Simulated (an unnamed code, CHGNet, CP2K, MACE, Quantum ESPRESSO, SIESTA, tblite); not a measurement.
# Graphene/graphane periodic stack (74 atoms) under volume change, by several methods

How stiff is graphene/graphane periodic stack (74 atoms) under an even change of volume, and do other programs and learned potentials give the same pressure and slope as plane waves?

Results are calculated, not measured.

## Step 1: The structure

The cell holds 74 atoms (50 C and 24 H), with edges of 8.83, 8.83 and 8.34 Å. Recipe: 13 cells of graphene (a = 2.46 Å, strained -0.40 %) and 12 cells of graphane (a = 2.54 Å, +0.40 %) on one hexagonal cell, twist 16.10 deg; facing planes 2.82, 2.84 Å apart; periodic along z; displaced by a Gaussian of 0.01 Å. Regions: layer 1, 26 atoms; layer 2, 48 atoms.

Bonds by pair of elements; cutoffs follow the first minimum of g(r), held within bounds set by covalent radii, and pairs that aren't listed don't count as bonded:

```tsv
pair A-B	cutoff (Å)	bonds	mean length (Å)	spread (Å)	shortest (Å)	B about A	A about B
C-C	1.85	75	1.48	0.066	1.38	3	3
C-H	1.34	24	1.11	0.012	1.08	0.48	1
```

## Step 2: The reference input

Quantum ESPRESSO 7.5: Kohn-Sham DFT, PBE+D3(BJ), SSSP efficiency 1.3.0 pseudopotentials, plane waves. Its input, pw.in, for the unchanged cell:

```
&control
  calculation = 'scf'
  pseudo_dir = './pseudo'
  outdir = './tmp'
  disk_io = 'none'
  tprnfor = .true.
  tstress = .true.
/
&system
  ibrav = 0
  nat = 74
  ntyp = 2
  ecutwfc = 45
  ecutrho = 360
  nosym = .true.
  occupations = 'smearing'
  smearing = 'fd'
  degauss = 0.003675
  vdw_corr = 'dft-d3'
  dftd3_version = 4
  dftd3_threebody = .false.
/
&electrons
  conv_thr = 3.7e-07
  electron_maxstep = 100
  mixing_beta = 0.2
  mixing_mode = 'local-TF'
  diagonalization = 'david'
/
ATOMIC_SPECIES
C 12.011 C.upf
H 1.008 H.upf
CELL_PARAMETERS angstrom
8.83420 0.00000 0.00000
-4.41710 7.65064 0.00000
0.00000 0.00000 8.34000
ATOMIC_POSITIONS crystal
C 0.25515 0.89513 0.99996
C 0.20566 0.71752 0.99917
C 0.33370 0.66723 0.00064
C 0.28386 0.48637 0.00100
[... 68 atom lines left out ...]
H 0.93558 0.58758 0.66032
H 0.93456 0.42009 0.33854
K_POINTS gamma
```

```console
$ OMP_NUM_THREADS=1 mpirun -np 2 pw.x -in pw.in > output.txt
```

Run time: 48 s. Hardware: 2 MPI ranks of Arm Neoverse V2, shared host; peak memory 0.9 GiB; 97 s of CPU time.

It converged with an r.m.s. force component of 0.45 eV/Å and a pressure of 0.33 GPa.

## Step 3: Programs and settings

Every level solves the same cells as single points. CPU time is summed over a level's finished runs, on a host shared with the other runs, so it is rough; the force column is the median over cells of the r.m.s. difference of force components from the reference.

```
                       level                      basis or training data  k-points  runs finished  CPU time  peak memory (GiB)  force difference (meV/Å)
              QE, PBE+D3(BJ)     plane waves, SSSP efficiency, 45/360 Ry         Γ         8 of 8    13 min               0.99                 reference
CP2K double zeta, PBE+D3(BJ)  DZVP-MOLOPT-SR, GTH-PBE potentials, 450 Ry         Γ         8 of 8         -                  -                        83
             tblite GFN1-xTB  tight binding with its own dispersion term         Γ         8 of 8         -                  -                       375
                CHGNet 0.3.0          trained on PBE(+U) plane-wave data         -         8 of 8         -                  -                       139
           MACE MPA-0 medium          trained on PBE(+U) plane-wave data         -         8 of 8         -                  -                       126
```

The reference's own r.m.s. force component runs from 428 to 599 meV/Å over these cells.

## Step 4: Pressure against volume

The cell is scaled evenly with fractional positions held. The unchanged volume is 7.617 Å³ an atom. Pressures in GPa:

```tsv
level	-6 %	-3 %	0	+3 %	+6 %
QE, PBE+D3(BJ)	16.33	7.77	0.33	-6.12	-11.71
CP2K double zeta, PBE+D3(BJ)	16.57	8.02	0.59	-5.86	-11.46
tblite GFN1-xTB	16.10	6.64	-1.55	-8.63	-14.76
CHGNet 0.3.0	16.14	7.95	2.31	-3.27	-8.01
MACE MPA-0 medium	19.75	11.56	4.48	-1.79	-7.42
```

Energy less that of the unchanged cell at the same level, in meV an atom:

```tsv
level	-6 %	-3 %	+3 %	+6 %
QE, PBE+D3(BJ)	23.28	5.88	3.98	16.56
CP2K double zeta, PBE+D3(BJ)	23.40	6.01	3.87	16.32
tblite GFN1-xTB	19.54	3.49	7.38	24.16
CHGNet 0.3.0	24.09	7.20	0.81	8.80
MACE MPA-0 medium	33.50	11.32	-1.83	4.80
```

## Step 5: Moduli

From the three volumes nearest the unchanged one: B from the slope of pressure against ln V and from the curvature of the energy, the pressure that the slope of the energy implies, and the volume change at which the printed pressure crosses zero (a dash if it doesn't within the range).

```tsv
level	B from pressures (GPa)	B from energies (GPa)	printed pressure (GPa)	pressure from energies (GPa)	zero pressure at (%)
QE, PBE+D3(BJ)	231.5	230.6	0.33	0.67	+0.1
CP2K double zeta, PBE+D3(BJ)	231.3	231.0	0.59	0.75	+0.3
tblite GFN1-xTB	254.4	254.0	-1.55	-1.36	-0.6
CHGNet 0.3.0	186.9	187.3	2.31	2.24	+1.2
MACE MPA-0 medium	222.4	221.7	4.48	4.61	+2.1
```

As a check by hand on the reference: from -3 to +3 % the pressure falls by 13.89 GPa while ln V grows by 0.0600, a ratio of 231.4 GPa.

## Step 6: Stiffness

From ±1 % strain along x and a shear of 2 % (engineering, one-sided) in xy, in the cell's Cartesian axes, in GPa:

```tsv
level	C11	C12	C13	C66
QE, PBE+D3(BJ)	782	87	6	347
CP2K double zeta, PBE+D3(BJ)	786	79	6	352
tblite GFN1-xTB	805	140	21	331
CHGNet 0.3.0	486	189	31	148
MACE MPA-0 medium	692	117	24	288
```

## Step 7: Findings

The plane-wave reference (PBE+D3(BJ)) gives a bulk modulus of 231.5 GPa from its pressures, at a volume where its pressure is 0.33 GPa; that pressure crosses zero at +0.1 %. Other programs at PBE+D3(BJ): CP2K double zeta, PBE+D3(BJ) 231.3 GPa (+0 %); its pressure lies +0.27 GPa from the reference's. Learned potentials: CHGNet 0.3.0 186.9 GPa (-19 %) and MACE MPA-0 medium 222.4 GPa (-4 %); their pressures lie +1.98 to +4.15 GPa from the reference's.

Tight binding: tblite GFN1-xTB 254.4 GPa (+10 %); its pressure lies -1.87 GPa from the reference's. The moduli are read at one volume but at unlike pressures, and a cell under tension is as a rule softer than one under compression. Moduli from the energies run from 187 to 254 GPa, within 10 % of those from pressures. The learned potentials carry no dispersion term, which the reference has. C11 is 782 GPa in the reference, and the other levels lie -38 to +3 % from it.

**Limits.** Atoms are held in fractional coordinates, so these moduli are upper bounds to relaxed ones. The cell is layered, and even scaling strains the stiff bonds in the layers as much as the soft gap between them, so this isn't its hydrostatic bulk modulus, which the soft gap would lower. Three points at finite strain give rough moduli, at the given volume rather than at zero pressure. Pressures at a fixed plane-wave cutoff or in a small atom-centred basis hold some basis error. The reference samples only Γ, in a cell whose shortest periodic width is 8 Å. The reference isn't exact: its cutoffs and mesh weren't converged further here. The learned potentials mimic data converged in k, so the sampling error of the reference's coarse mesh counts against them here, while programs on the same mesh share it. The reference's 45/360 Ry lie under the cutoffs that SSSP recommends for H (60/480 Ry). Where levels are smeared, the DFT runs use Fermi–Dirac occupations at 580 K (0.05 eV), and energies are free energies.

[Logs are printed without paths, hosts, clocks, repeated set-up lines and the standing remarks that a program may print on its own settings, such as how far it seeks lower states.]

[Hosts, paths, dates, database ids (printed as entryN), source tags and the programs' standing remarks are cut or masked in the printed files.]
